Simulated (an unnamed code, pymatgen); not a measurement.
## What does TaTl₃ look like in a diffractometer?

Space group I4/mmm (no. 139), a = 4.4663 Å, c = 19.4237 Å.

| site | atom | x | y | z |
| --- | --- | --- | --- | --- |
| 4e | Tl | 0 | 0 | 0.3748 |
| 4d | Tl | 1/2 | 0 | 1/4 |
| 4c | Tl | 0 | 1/2 | 0 |
| 4e | Ta | 0 | 0 | 0.1108 |

A made-up structure: cell and coordinates come from a PBE relaxation of a made-up starting structure.

Give the powder pattern for neutrons of λ = 1.1545 Å, 2θ from 0° to 50° (lines of intensity 2 or more; no thermal factor).

```tsv
2θ (°)	d (Å)	I	hkl
25.187	2.6475	100.0	114
27.508	2.4280	19.6	008
29.961	2.2332	36.9	200
41.122	1.6436	37.2	208
41.162	1.6421	2.2	1 0 11
42.884	1.5791	19.1	220
47.249	1.4405	25.8	1 1 12
```

The strongest lines are 114 at 25.19°, 208 at 41.12° and 200 at 29.96°. Calculated with pymatgen: kinematic powder neutron diffraction, constant wavelength, bound coherent scattering lengths of natural elements, Lorentz factor 1/(sin² θ cos θ), nuclear scattering alone.

Intensity goes as |F|² × multiplicity × Lorentz factor, with F = Σ b exp(−B s²) × Σ exp 2πi(hx + ky + lz) over the elements, s = sin θ/λ (b in fm):

| hkl | s (Å⁻¹) | Tl: b·T × phase sum | Ta: b·T × phase sum | abs F | m | L | I |
| --- | --- | --- | --- | --- | --- | --- | --- |
| 114 | 0.189 | 8.78 × (-12.00) | 6.91 × (-3.75) | 131.2 | 8 | 21.6 | 100.0 |
| 200 | 0.224 | 8.78 × (12.00) | 6.91 × (4.00) | 133.0 | 4 | 15.5 | 36.9 |
| 1 0 11 | 0.304 | 8.78 × (2.86) | 6.91 × (0.77) | 30.5 | 8 | 8.6 | 2.2 |

For 114, |F| is 99 % of what all atoms in phase would give; for 1 0 11 it is 23 %.

Run times and hardware (TaTl3), all on 4 threads of Intel Xeon at 2.60GHz (Ice Lake), shared host:

| program | run | level | atoms | k-mesh | cutoff | wall time |
| --- | --- | --- | --- | --- | --- | --- |
| pymatgen | neutron powder pattern | – | – | – | – | 1.6 s |
| unnamed code | cell relaxation | PBE | 8 | 9×9×9 | 420 eV | 56 s |

[Logs are printed without paths, hosts, clocks, repeated set-up lines and the standing remarks that a program may print on its own settings, such as how far it seeks lower states.]

[A formula made up here can match a known compound.]
